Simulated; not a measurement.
# Quasiparticle gap of C3N4 (graphitic carbon nitride, triazine, flat)

How far does one-shot GW move the HSE06 gap of C3N4 (graphitic carbon nitride, triazine, flat)?

Main program and level: unnamed code; HSE06, then G0W0 on it, plane waves, PAW.

In doubt: masses and optical values from hybrid runs of this build are listed as unsure (step 3), which bears on the screening that GW takes from such a start.

**1. The starting structure**

The cell holds 7 atoms: 3 C and 4 N. Its edges and angles: a = 4.782 Å, b = 4.782 Å, c = 23.200 Å, α = 90.0°, β = 90.0°, γ = 120.0°. Vacuum lies along c.

Structure file:

```
C N
1.0
     4.78167    0.00000    0.00000
    -2.39083    4.14105    0.00000
     0.00000    0.00000   23.20000
C N
3 4
Direct
  0.18652 0.84326 0.50000
  0.65674 0.31348 0.50000
  0.65674 0.84326 0.50000
  0.33680 0.16320 0.50000
  0.33680 0.67361 0.50000
  0.82639 0.16320 0.50000
  0.83333 0.66667 0.50000
```

The structure was relaxed with PBE. The runs that relaxed it are not among those shown. The Coulomb interaction is cut off across the vacuum.

**2. The starting point: HSE06**

The screened hybrid is the usual rung above semilocal functionals: a quarter of exact exchange, cut off beyond a few ångström.

This step: DFT, HSE06, plane waves, PAW; PAW set soft_1.

Contents of input.yaml:

```yaml
crystal:
  lattice:
    - [4.7816677628, 0.0, 0.0]
    - [-2.3908338814, 4.141045755, 0.0]
    - [0.0, 0.0, 23.2]
  atoms:
    - { symbol: C, position: [0.1865246384, 0.8432623192, 0.5] }
    - { symbol: C, position: [0.6567376808, 0.3134753616, 0.5] }
    - { symbol: C, position: [0.6567376808, 0.8432623192, 0.5] }
    - { symbol: "N", position: [0.3368037031, 0.1631962969, 0.5] }
    - { symbol: "N", position: [0.3368037031, 0.6736074062, 0.5] }
    - { symbol: "N", position: [0.8263925938, 0.1631962969, 0.5] }
    - { symbol: "N", position: [0.8333333333, 0.6666666667, 0.5] }
  periodic: [true, true, false]
kpoints:
  mp_grid: { grid: [3, 3, 1] }
  band_path:
    path: [[0.0, 0.0, 0.0], [0.5, 0.0, 0.0], [0.3333333333, 0.3333333333, 0.0]]
    npoints: 1
hamiltonian:
  xc: hse06
  pseudopotentials: { kind: paw, paw: { folder: soft_1 } }
scf:
  occupations: { method: fixed }
  n_extra_bands: 6
  convergence: { dr2_threshold: 1.0e-10 }
output:
  eigenvalues: true
  write_density: true
  write_potential: true
  elf: true
  volumetric_format: npy
```

Started as:

```sh
> dft run input.yaml --threads 4 --pin off --max-ram 17510MiB --backend cpu --events-out ev --progress --plain --runs-dir out
```

Numbers of over 12 decimals in the logs are rounded to 6 here.

Log:

```text
scf.n_extra_bands = 6 over 16 filled bands (N_el = 32.0): the run solves 22 bands
Engine: dft, aarch64-unknown-linux-gnu
Pseudopotentials: kind: paw
Pseudopotential: C, paw, valence charge 4, recommended cutoff 420 eV (normal), soft_1/C.paw
Pseudopotential: N, paw, valence charge 5, recommended cutoff 420 eV (normal), soft_1/N.paw
Functional definition: HSE06
  parameter a = 0.25
  parameter omega = 0.11/bohr
  exchange = pbe_x - a*pbe_x_sr(omega) + a*exact_x_sr(omega)
  correlation = pbe_c
davidson cushion auto → on  (no smearing: the cushion is to keep the highest requested band from converging to the state above it; pin scf.eigensolver.cushion to override)
Crystal: 7 atoms, lattice volume = 459.386 Å³
Basis set: ecut = 420 eV, 8879 PW (Γ)
Bands: 22, of which v1, the nominal top of the filled ones, is band 16 counted from 1 (15 counted from 0)
Symmetry: 12 space group operations
Space group: P-6m2 (ITA 187), of the structure as read, at distance tolerance 7.7e-5 Å
k-points: 3 of 9 (time reversal used)
Non-local potential: C, projectors of the file, l = 0: 2, l = 1: 2, l = 2: 1
Non-local potential: N, projectors of the file, l = 0: 2, l = 1: 2, l = 2: 1
PAW form: soft (Blöchl's): semilocal exchange-correlation on the pseudo side does not see the compensation charge
PAW frozen core: C, regenerated for the run's functional, and the local potential with it (the file was generated under x = pbe(κ = 0.804, μ = 0.219515), c = pbe(β = 0.066725))
PAW frozen core: N, regenerated for the run's functional, and the local potential with it (the file was generated under x = pbe(κ = 0.804, μ = 0.219515), c = pbe(β = 0.066725))
PAW one-centre angular grid: C, 110 points (default); XC on 64 Gauss nodes
PAW one-centre angular grid: N, 110 points (default); XC on 64 Gauss nodes
Initial density: superposition of atomic densities (neutral atoms: chi_scale 0, normalization atom)
Initial wavefunctions: pseudopotential atomic-orbital guess
Functional: x = pbe(κ = 0.804, μ = 0.219515), c = pbe(β = 0.066725), warm-up for x = pbe(κ = 0.804, μ = 0.219515) + 0.25 (exact − pbe) at short range (hse, ω = 0.207870 Å⁻¹), c = pbe(β = 0.066725); HSE06 as pw.x's `hse` composes it (authors' and Libxc's form: `xc: wpbeh`)
iter 1 solved again at ethr=4.07e-2 eV; its pass at ethr=1.00e-1 eV (dr2=1.30e1 eV) is discarded
SCF iter   1: F=—  HF=-2290.583239 eV  |F-HF|=—  |Δ(HF+E_count)|=         —  Δρ=5.70e-2  dr2=1.30e1  ethr=4.07e-2  ⟨swp⟩=2.7  Hψ=395  notcnv=0
preconditioner: auto → none  [insulator: Δε(μ)=3.846 eV  Ē_g=16.212 eV  n_scr=54 (ndim 8)  ℏωp=9.8 eV  f_vac=0.810]
SCF iter   2: F=—  HF=-2287.160970 eV  |F-HF|=—  |Δ(HF+E_count)|=    3.42e0  Δρ=3.41e-2  dr2=3.74e0  ethr=4.07e-2  ⟨swp⟩=5.0  Hψ=191  notcnv=0  defer=1
SCF iter   3: F=—  HF=-2286.346227 eV  |F-HF|=—  |Δ(HF+E_count)|=   8.15e-1  Δρ=1.21e-2  dr2=4.13e-1  ethr=1.17e-2  ⟨swp⟩=4.0  Hψ=184  notcnv=0  defer=6
SCF iter   4: F=—  HF=-2286.285577 eV  |F-HF|=—  |Δ(HF+E_count)|=   6.06e-2  Δρ=5.48e-3  dr2=8.23e-2  ethr=1.29e-3  ⟨swp⟩=4.3  Hψ=190  notcnv=0  defer=8
iter 5 solved again at ethr=1.36e-5 eV; its pass at ethr=2.57e-4 eV (dr2=4.36e-3 eV) is discarded
SCF iter   5: F=—  HF=-2286.271750 eV  |F-HF|=—  |Δ(HF+E_count)|=   1.38e-2  Δρ=1.72e-3  dr2=4.28e-3  ethr=1.36e-5  ⟨swp⟩=4.7  Hψ=370  notcnv=0  defer=7
SCF iter   6: F=-2286.272266 eV  HF=-2286.272227 eV  |F-HF|=3.82e-5  |Δ(HF+E_count)|=   4.78e-4  Δρ=3.75e-4  dr2=1.87e-4  ethr=1.34e-5  ⟨swp⟩=4.0  Hψ=163  notcnv=0  defer=5
SCF 1 stopped early in 6 iterations: F = -2286.272266 eV  dr2 = 1.87e-4
  greatest PAW one-centre occupation: 0.817 electrons in one spin orbital (limit 2), on the N atom at site 5 (counted from 0), in its partial waves of l = 0
Initial density: handed on by an earlier stage of this run
Initial wavefunctions: those handed on with the density
Functional: x = pbe(κ = 0.804, μ = 0.219515) + 0.25 (exact − pbe) at short range (hse, ω = 0.207870 Å⁻¹), c = pbe(β = 0.066725); HSE06 as pw.x's `hse` composes it (authors' and Libxc's form: `xc: wpbeh`)
Exchange kernel: α = 0.2500, screened, ω = 0.2079 Å⁻¹, Wigner–Seitz truncation, v(0) = 1024.0120 eV·Å³, q-mesh 3×3×1, nearest image of the exchange supercell L = 14.35 Å, pair-density grid 24×24×108, without the augmentation charges, whose exchange is taken in its separable form by FFT convolution over the k-point mesh (sized by the pseudopotential files, 30×30×160 at the most)
Frozen-core exchange: fock
SCF iter   1: F=—  HF=-2285.575133 eV  |F-HF|=—  |Δ(HF+E_count)|=         —  Δρ=4.26e-3  dr2=5.41e-2  ethr=5.84e-6  ⟨swp⟩=12.7  Hψ=407  notcnv=0
preconditioner: auto → none  [insulator: Δε(μ)=3.269 eV  Ē_g=16.169 eV  n_scr=54 (ndim 8)  ℏωp=9.8 eV  f_vac=0.829]
SCF iter   2: F=—  HF=-2285.554773 eV  |F-HF|=—  |Δ(HF+E_count)|=   2.04e-2  Δρ=8.74e-4  dr2=2.68e-3  ethr=5.84e-6  ⟨swp⟩=5.3  Hψ=278  notcnv=0  defer=1
[...]
SCF iter   5: F=—  HF=-2285.567485 eV  |F-HF|=—  |Δ(HF+E_count)|=   3.33e-4  Δρ=1.15e-4  dr2=4.52e-5  ethr=8.64e-8  ⟨swp⟩=5.0  Hψ=251  notcnv=0  defer=4
SCF iter   6: F=-2285.567471 eV  HF=-2285.567471 eV  |F-HF|=3.41e-7  |Δ(HF+E_count)|=   1.34e-5  Δρ=1.67e-5  dr2=2.85e-6  ethr=8.64e-8  ⟨swp⟩=4.0  Hψ=205  notcnv=0  defer=1
SCF 2 stopped early in 6 iterations: F = -2285.567471 eV  dr2 = 2.85e-6
  greatest PAW one-centre occupation: 0.820 electrons in one spin orbital (limit 2), on the N atom at site 5 (counted from 0), in its partial waves of l = 0
hybrid outer 1: dexx = +1.566e-2 eV, tail = 4.34e-5 eV
Exchange kernel: α = 0.2500, screened, ω = 0.2079 Å⁻¹, Wigner–Seitz truncation, v(0) = 1024.0120 eV·Å³, q-mesh 3×3×1, nearest image of the exchange supercell L = 14.35 Å, pair-density grid 24×24×108, without the augmentation charges, whose exchange is taken in its separable form by FFT convolution over the k-point mesh (sized by the pseudopotential files, 30×30×160 at the most)
Frozen-core exchange: fock
SCF iter   1: F=—  HF=-2285.567536 eV  |F-HF|=—  |Δ(HF+E_count)|=         —  Δρ=2.66e-5  dr2=1.08e-6  ethr=6.78e-7  ⟨swp⟩=3.7  Hψ=168  notcnv=0
preconditioner: auto → none  [insulator: Δε(μ)=3.239 eV  Ē_g=16.235 eV  n_scr=54 (ndim 8)  ℏωp=9.8 eV  f_vac=0.830]
SCF iter   2: F=—  HF=-2285.567536 eV  |F-HF|=—  |Δ(HF+E_count)|=   7.90e-8  Δρ=9.19e-6  dr2=1.84e-7  ethr=3.25e-9  ⟨swp⟩=5.7  Hψ=236  notcnv=0  defer=2
SCF iter   3: F=—  HF=-2285.567536 eV  |F-HF|=—  |Δ(HF+E_count)|=   3.53e-9  Δρ=2.50e-6  dr2=6.70e-8  ethr=4.31e-10  ⟨swp⟩=3.3  Hψ=198  notcnv=0  defer=2
SCF iter   4: F=—  HF=-2285.567537 eV  |F-HF|=—  |Δ(HF+E_count)|=   3.80e-7  Δρ=1.99e-6  dr2=9.76e-9  ethr=4.46e-11  ⟨swp⟩=5.3  Hψ=269  notcnv=0  defer=4
iter 5 solved again at ethr=1.00e-12 eV; its pass at ethr=2.55e-11 eV (dr2=1.81e-10 eV) is discarded
SCF iter   5: F=—  HF=-2285.567537 eV  |F-HF|=—  |Δ(HF+E_count)|=   3.04e-9  Δρ=3.05e-7  dr2=1.31e-9  ethr=1.00e-12  ⟨swp⟩=5.7  Hψ=373  notcnv=0
SCF iter   6: F=—  HF=-2285.567537 eV  |F-HF|=—  |Δ(HF+E_count)|=   1.01e-8  Δρ=4.34e-7  dr2=3.03e-10  ethr=1.00e-12  ⟨swp⟩=9.0  Hψ=295  notcnv=0
SCF iter   7: F=-2285.567537 eV  HF=-2285.567537 eV  |F-HF|=3.77e-11  |Δ(HF+E_count)|=  1.26e-10  Δρ=7.53e-8  dr2=9.66e-11  ethr=1.00e-12  ⟨swp⟩=3.3  Hψ=185  notcnv=0
SCF 3 converged in 7 iterations: F = -2285.567537 eV  dr2 = 9.66e-11
  greatest PAW one-centre occupation: 0.820 electrons in one spin orbital (limit 2), on the N atom at site 4 (counted from 0), in its partial waves of l = 0
hybrid outer 2: dexx = +6.557e-7 eV, tail = 1.31e-8 eV, Δε = 2.14e-3 eV (about 4.23e-5 eV left of the loop's levels)
NSCF: frozen V_eff on 3 k-points
WARN: The output density's exchange-correlation potential varies sharply where the density is thin. Do not read a vacuum level from v_tot or v_xc, or from such a field of the output density. On a cell that repeats whose density bears no net charge and no dipole along the vacuum's axis use v_es (v_loc + v_h of the components); under efield.dipole_correction with no amplitude use v_es + v_field, which holds any externa [...]
hybrid SCF converged: 2 outer / 13 inner (+6 warm-up), last move |dexx| = 6.56e-7 eV, tail = 1.31e-8 eV
Stability not checked: this state was not tested for a lower state beside it, because the functional holds exact exchange (a hybrid, or Hartree-Fock), whose exchange loop this test does not read (fock_operator; see scf.lower_state_search)
Free energy (F): -2285.567537 eV
Frozen-core exchange: fock
Harris-Foulkes:  -2285.567537 eV  (|F-HF|=3.73e-11)
Internal energy: -2285.567537 eV  (E = F + TS)
E sigma→0 (E₀):  -2285.567537 eV
Fermi energy:    -5.685146 eV
--- Per-component energies (eV) ---
  E_band       = -509.398886
  E_kinetic    = 779.545769
  E_local      = -25806.254382  (includes V_loc(G=0)·N_el)
  E_nonlocal   = 205.987279
  E_hartree    = 12467.395316
  E_xc         = -301.349214
  E_vxc        = -373.780584  (∫ρ·V_xc dr)
  E_exx        = -80.509340  (= α·E_x^exact, valence–valence)
  E_paw        = -803.462047  (= ΣΔE_a)
  E_vpaw       = -88.672412  (= ΣTr[D̂ρ^β])
  E_aug_tail   = 0.003799  (compensation charges beyond the density's cutoff)
  E_ewald      = 11253.215524
  E_core_change = -0.140241  (= ΣΔE_core)
  E_smearing   = -0.000000  (= −TS)
  E_closure    = -0.000000  (closes the sum)
  Σ components = -2285.567537   (vs F -2285.567537, Δ=4.55e-13)
--- Band table (eV) ---
  k-point 0: bands = [... 12 lower, -8.9692, -8.1048, -5.6851, -5.6851, -2.4458, -2.4458, -0.7266, -0.1111, ... 2 higher]
  k-point 1: bands = [... 12 lower, -9.1569, -7.7066, -7.4968, -6.0463, -1.8044, -0.7484, 0.2316, 0.8622, ... 2 higher]
  k-point 2: bands = [... 12 lower, -9.4366, -9.3530, -6.8870, -6.8304, -2.0106, 0.8040, 1.9012, 2.0504, ... 2 higher]
  the weakly bound empty levels are not read free of the cell's end (exact_exchange)
```

Run time: 42 s. Hardware: 4 threads of Arm Neoverse V1, shared host; peak memory 0.85 GiB.

This step gave:

| Item | Value |
| --- | --- |
| gap | 3.239 eV |
| valence top at | Γ |
| conduction bottom at | Γ |
| least direct gap | 3.239 eV |
| cell height | 23.20 Å |
| thickness between outer atoms | 0 Å |
| ionisation potential (top face) | 5.685 eV |
| electron affinity (top face) | 2.446 eV |
| exact-exchange fraction | 0.25 |

The gap is direct, at Γ.

ELF in the ca plane at fractional y = 0.163, with atoms of N within 0.2 Å of it. It is the smooth field of the valence electrons, not physical close to the nuclei.

Ten even steps from '0' (0.00) to '9' (0.89), each cell a mean:
```
00000000000000000026899996200000000000000000
00000000000000000136874686310000000000000000
00000000000000000025752575210000000000000000
00000000000000000014688864100000000000000000
00000000000000000002567752000000000000000000
00000000000000000002466642000000000000000000
00000000000000000013688863100000000000000000
00000000000000000025764675200000000000000000
00000000000000000136862586310000000000000000
00000000000000000036898996310000000000000000
00000000000000000013688863100000000000000000
00000000000000000000112110000000000000000000
00000000000000000001356541000000000000000000
```
Columns run along c (16.0 Å, from fractional 0.16 to 0.84 of the cell), rows up along a (4.8 Å). Atoms in or near the plane, at fractional coordinates: N at (0.50, 0.34), N at (0.50, 0.83).

Electrostatic potential energy in the ca plane at fractional y = 0.163, with atoms of N within 0.2 Å of it. With pseudopotentials it is smooth inside the atoms' cores, unlike the true potential.

Values in eV, 7 rows by 16 columns, each cell a mean:
```
  0   0   0   0   0   0   0 -10 -19   0   0   0   0   0   0   0
  0   0   0   0   0   0   0 -13 -23  -1   0   0   0   0   0   0
  0   0   0   0   0   0  -1  -8 -16  -2   0   0   0   0   0   0
  0   0   0   0   0   0   0  -9 -18  -1   0   0   0   0   0   0
  0   0   0   0   0   0   0 -14 -24  -1   0   0   0   0   0   0
  0   0   0   0   0   0   0  -4  -9   0   0   0   0   0   0   0
  0   0   0   0   0   0   0   0   0   1   0   0   0   0   0   0
```
Columns run along c (16.0 Å, from fractional 0.16 to 0.84 of the cell; values clipped at the 3rd and 97th percentile), rows up along a (4.8 Å). Atoms in or near the plane, at fractional coordinates: N at (0.50, 0.34), N at (0.50, 0.83).

**3. One-shot GW**

Now the one-shot GW correction: screening in the RPA, then the self-energy of the levels asked for. This step takes PAW set soft_1 files.

This step: G0W0 on HSE06, plane waves, PAW; PAW set soft_1.

input.yaml, the sections that differ from step 2:

```yaml
kpoints:
  mp_grid: { grid: [3, 3, 1] }
scf:
  occupations: { method: fixed }
gw:
  n_empty_bands: 254
  ecut_chi: 39.0
  qp_bands: [v2, c2]
  qp_kpoints: band_edges
  screening: { model: contour_deformation }
# crystal, hamiltonian: as in step 2
# output: removed
```

Log:

```text
[...]
Crystal: 7 atoms, lattice volume = 459.386 Å³
Basis set: ecut = 420 eV, 8879 PW (Γ)
Bands: 23, of which v1, the nominal top of the filled ones, is band 16 counted from 1 (15 counted from 0)
[... 1 set-up line as in the run before ...]
[...]
k-points: 3 of 9 (time reversal used)
[...]
SCF iter   6: F=-2286.272266 eV  HF=-2286.272226 eV  |F-HF|=4.02e-5  |Δ(HF+E_count)|=   5.07e-4  Δρ=3.76e-4  dr2=1.87e-4  ethr=1.34e-5  ⟨swp⟩=3.3  Hψ=163  notcnv=0  defer=1
SCF 1 stopped early in 6 iterations: F = -2286.272266 eV  dr2 = 1.87e-4
[...]
Frozen-core exchange: fock
SCF iter   1: F=—  HF=-2285.575333 eV  |F-HF|=—  |Δ(HF+E_count)|=         —  Δρ=4.27e-3  dr2=5.45e-2  ethr=5.85e-6  ⟨swp⟩=14.3  Hψ=431  notcnv=0
[...]
SCF iter   6: F=-2285.567475 eV  HF=-2285.567475 eV  |F-HF|=3.48e-7  |Δ(HF+E_count)|=   1.21e-5  Δρ=1.63e-5  dr2=2.64e-6  ethr=8.07e-8  ⟨swp⟩=3.3  Hψ=204  notcnv=0  defer=2
SCF 2 stopped early in 6 iterations: F = -2285.567475 eV  dr2 = 2.64e-6
[...]
hybrid outer 1: dexx = +1.554e-2 eV, tail = 4.31e-5 eV
[...]
Frozen-core exchange: fock
SCF iter   1: F=—  HF=-2285.567536 eV  |F-HF|=—  |Δ(HF+E_count)|=         —  Δρ=2.66e-5  dr2=1.09e-6  ethr=6.74e-7  ⟨swp⟩=4.0  Hψ=178  notcnv=0
[...]
SCF iter   3: F=-2285.567536 eV  HF=-2285.567536 eV  |F-HF|=1.33e-8  |Δ(HF+E_count)|=   4.03e-9  Δρ=2.58e-6  dr2=7.02e-8  ethr=4.51e-10  ⟨swp⟩=3.7  Hψ=210  notcnv=0
SCF 3 converged in 3 iterations: F = -2285.567536 eV  dr2 = 7.02e-8
[...]
NSCF: frozen V_eff on 3 k-points
Exchange-term sweep: 0 of 3 (spin, k) points
Exchange-term sweep: 1 of 3 (spin, k) points
Exchange-term sweep: 2 of 3 (spin, k) points
Exchange-term sweep: 3 of 3 (spin, k) points
G₀W₀ screening: q 1/3
[... further progress lines ...]
[...]
Free energy (F): -2285.567537 eV
Frozen-core exchange: fock
[...]
Internal energy: -2285.567537 eV  (E = F + TS)
E sigma→0 (E₀):  -2285.567537 eV
Fermi energy:    -5.685202 eV
[...]
--- Band table (eV) ---
  k-point 0: bands = [... 12 lower, -8.9693, -8.1049, -5.6852, -5.6852, -2.4458, -2.4458, -0.7267, -0.1111]
  k-point 1: bands = [... 12 lower, -9.1570, -7.7066, -7.4968, -6.0464, -1.8044, -0.7484, 0.2316, 0.8622]
  k-point 2: bands = [... 12 lower, -9.4366, -9.3530, -6.8871, -6.8305, -2.0106, 0.8039, 1.9012, 2.0504]
  the weakly bound empty levels are not read free of the cell's end (exact_exchange)
  guard bands above this table: 3 of the run's 23 bands. The solve was not asked for them (output.publish_guard_bands: true or output.eigenvalues: true publishes all)
--- G₀W₀: contour deformation, 5 samples at zero and on the imaginary axis and 1 off it, 9 q-points, 254 empty bands' worth ---
  eigenvalues of the whole cell's RPA ε∞ on this k-mesh (on a slab, of 1 + 4πα/V) = 1.0705, 1.4889, 1.4889; static W/v taken at q = 0 is 0.779108
  gw.qp_kpoints: band_edges: 3 of 3 stored k-points solved, in 1 pass; an edge of the gap read off the rows below is read off those points alone
  `?` marks the rows in doubt; gw_qp.tsv's column doubts and the gw_qp event give each row's grounds
    ik  band        ε_KS         Σx   Σc(E_QP)       V_xc       Z   E_QP_lin       E_QP  E_QP is
     0    15     -5.6852   -24.4300     3.6790   -20.6306  0.8042    -5.8058    -5.8056  root
     0    16     -5.6852   -24.4300     3.6790   -20.6306  0.8042    -5.8058    -5.8056  root
     0    17     -2.4458   -10.0060    -2.5324   -14.4256  0.8301    -0.5095    -0.5586  root
     0    18     -2.4458   -10.0060    -2.5324   -14.4256  0.8301    -0.5095    -0.5586  root
     1    15     -7.4968   -20.0075     2.3111   -17.5500  0.8093    -7.6435    -7.6431  root
     1    16     -6.0464   -24.3570     3.7580   -20.4502  0.7990    -6.1955    -6.1952  root
     1    17     -1.8044   -10.4574    -2.7110   -15.1581  0.8216     0.2515     0.1852  root
     1    18     -0.7484    -9.9423    -2.9746   -14.8563  0.8150     1.2675     1.1909  root
     2    15     -6.8871   -20.1399     2.0647   -17.9867  0.8150    -6.9756    -6.9755  root
     2    16     -6.8305   -23.9239     3.8430   -19.8892  0.7867    -7.0228    -7.0222  root
     2    17     -2.0106   -10.0118    -2.6584   -14.6377  0.8255     0.0164    -0.0432  root
     2    18      0.8039   -10.4080    -3.5687   -15.9171  0.7847     2.8967     2.7442  root ?
```

Wall time 2.6 min (4 threads); peak memory 2.2 GiB; 9.2 min of CPU time.

Numbers from this step:

| Property | Result |
| --- | --- |
| bands summed | 270 |
| plane waves in the screening matrix | 269 |
| q-points in the mesh | 9 |
| G0W0 gap on the mesh | 5.247 eV |
| k of the valence top | 0, 0, 0 |
| k of the conduction bottom | 0, 0, 0 |
| starting gap on the mesh | 3.239 eV |
| Z at the valence top | 0.8042 |
| Z at the conduction bottom | 0.8301 |
| least direct G0W0 gap on the computed points | 5.247 eV |

The gap on the mesh goes from 3.24 eV to 5.25 eV, a correction of +2.01 eV. Between the two edge states, bare exchange in place of the xc potential would open the gap by 8.22 eV, and correlation takes back 6.21 eV.

Limits: finite bands, cutoff and mesh; coarse mesh for a sheet. v1 is the top filled band, c1 the lowest empty one. Levels before and after the correction, in eV, zero at the valence-band top of each column:

```csv
,conduction bottom,valence top
HSE06,3.24,0.00
G0W0,5.25,0.00
```

```csv
,level,occupation,energy (eV)
HSE06,Γ v2-v1,2,0.000
HSE06,Γ c1-c2,0,3.239
G0W0,Γ v2-v1,2,0.000
G0W0,Γ c1-c2,0,5.247
```

The parts of the quasiparticle energy at the two band edges (eV; QP = start + Σx + Σc − Vxc):

```csv
run,edge,start,Σx,Σc,Vxc,Z,QP
G0W0,valence top,-5.69,-24.43,3.68,-20.63,0.80,-5.81
G0W0,conduction bottom,-2.45,-10.01,-2.53,-14.43,0.83,-0.56
```

For a hybrid start, Vxc holds its share of exact exchange.

**4. Outcome**

```
HSE06 gap            : 3.24 eV, direct
G0W0 gap on the mesh : 5.25 eV, from k = Γ to k = Γ
GW settings          : 3×3×1 mesh, 254 empty bands, screening to 39 eV, PAW set soft_1 files
known limits         : not at the basis limit; coarse mesh for a sheet
```

G0W0 changes the gap by +2.01 eV, from 3.24 eV to 5.25 eV on the mesh: the valence edge shifts by −0.12 eV and the conduction edge by +1.89 eV on the run's own scale; in a sheet such absolute shifts are far from their band limit. Z is 0.80 and 0.83 at the edges, as usual for well-defined quasiparticles. The GW step took 2.6 min, about 3.7 times the 42 s of the HSE06 step. Bands and cutoff are finite, so the gap is not at the basis limit. The miss can reach some tenths of an eV and take either sign; the mesh is an error of its own. Mesh or cutoff lie under what a gap needs, so these runs test behaviour and cost; their gaps are not to be quoted. The mesh in the plane is coarse for a sheet; gap and any exciton binding can still move on denser ones.

[Paths, hosts, dates, memory and timing lines, banners, echoed tables and standing remarks are left out of the program output.]

[Logs are printed without paths, hosts, clocks, repeated set-up lines and the standing remarks that a program may print on its own settings, such as how far it seeks lower states.]

[Runs of the session that timed out or met a known fault of the program may be left out.]

[Cells called generated may have been cut or substituted from an entry of the Crystallography Open Database or the Materials Project.]

[Hosts, paths, dates, database ids (printed as entryN), source tags and the programs' standing remarks are cut or masked in the printed files.]
